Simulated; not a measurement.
Records of electronic-structure calculations.

### Eu2Dy: relaxing a made-up structure

It takes space group P6/mmm (No. 191, hexagonal). Conventional cell: a = 6.042 Å, b = 6.042 Å, c = 3.691 Å, α = 90.00°, β = 90.00°, γ = 120.00°. Nearest to Dy lie 2 Dy at 3.69 Å and 12 Eu at 3.95 Å. Eu has 5 Eu at 3.49 to 3.69 Å and 6 Dy at 3.95 Å nearest. Farther neighbours are not listed.

```xyz
3
Lattice="6.0420 0.0000 0.0000 -3.0210 5.2325 0.0000 0.0000 0.0000 3.6912" Properties=species:S:1:pos:R:3 pbc="T T T"
Dy    0.0000    0.0000    0.0000
Eu    3.0210    1.7442    1.8456
Eu    0.0000    3.4883    1.8456
```

- method: DFT, PBE, plane-wave PAW, default files, scalar-relativistic, ferromagnetic start, cell and ions relaxed at zero pressure
- program: unnamed code
- settings: cutoff 420 eV, 6×6×7 k-mesh, Fermi-Dirac occupations, smearing width 0.05 eV, collinear spin, starting moments 5 7 7 μB
- cost: 1 run, 35 s in all on 4 threads of Intel Xeon 6975P-C (Granite Rapids), shared host (the runs of this entry)
- notes: In doubt: a part-filled 4f shell, where there is one, can sit in one of many states, so energies may not be the lowest and differences between runs may mislead; derivatives with an open 4f shell can jump between states, which bears on forces and vibrations. The run is spin-polarised, with a total moment of 20.12 μB a cell (absolute 20.12). The f shell may be open and has no Hubbard U, so its place in energy and the volume are uncertain. Spin-orbit coupling is left out, which can matter for elements this heavy.
- space group, relaxed: P6/mmm
- conventional cell: a = 6.042, b = 6.042, c = 3.691 Å; α = 90.0°, β = 90.0°, γ = 120.0°
- volume per atom: 38.90 Å³ (guess 34.77)
- total moment: 20.12 μB in the cell of 3 atoms

Eu2Dy relaxes to P6/mmm with a = 6.042, b = 6.042 and c = 3.691 Å. The guessed volume was 11 % too small.

[Logs are printed without paths, hosts, clocks, repeated set-up lines and the standing remarks that a program may print on its own settings, such as how far it seeks lower states.]

[Hosts, paths, dates, database ids (printed as entryN), source tags and the programs' standing remarks are cut or masked in the printed files.]
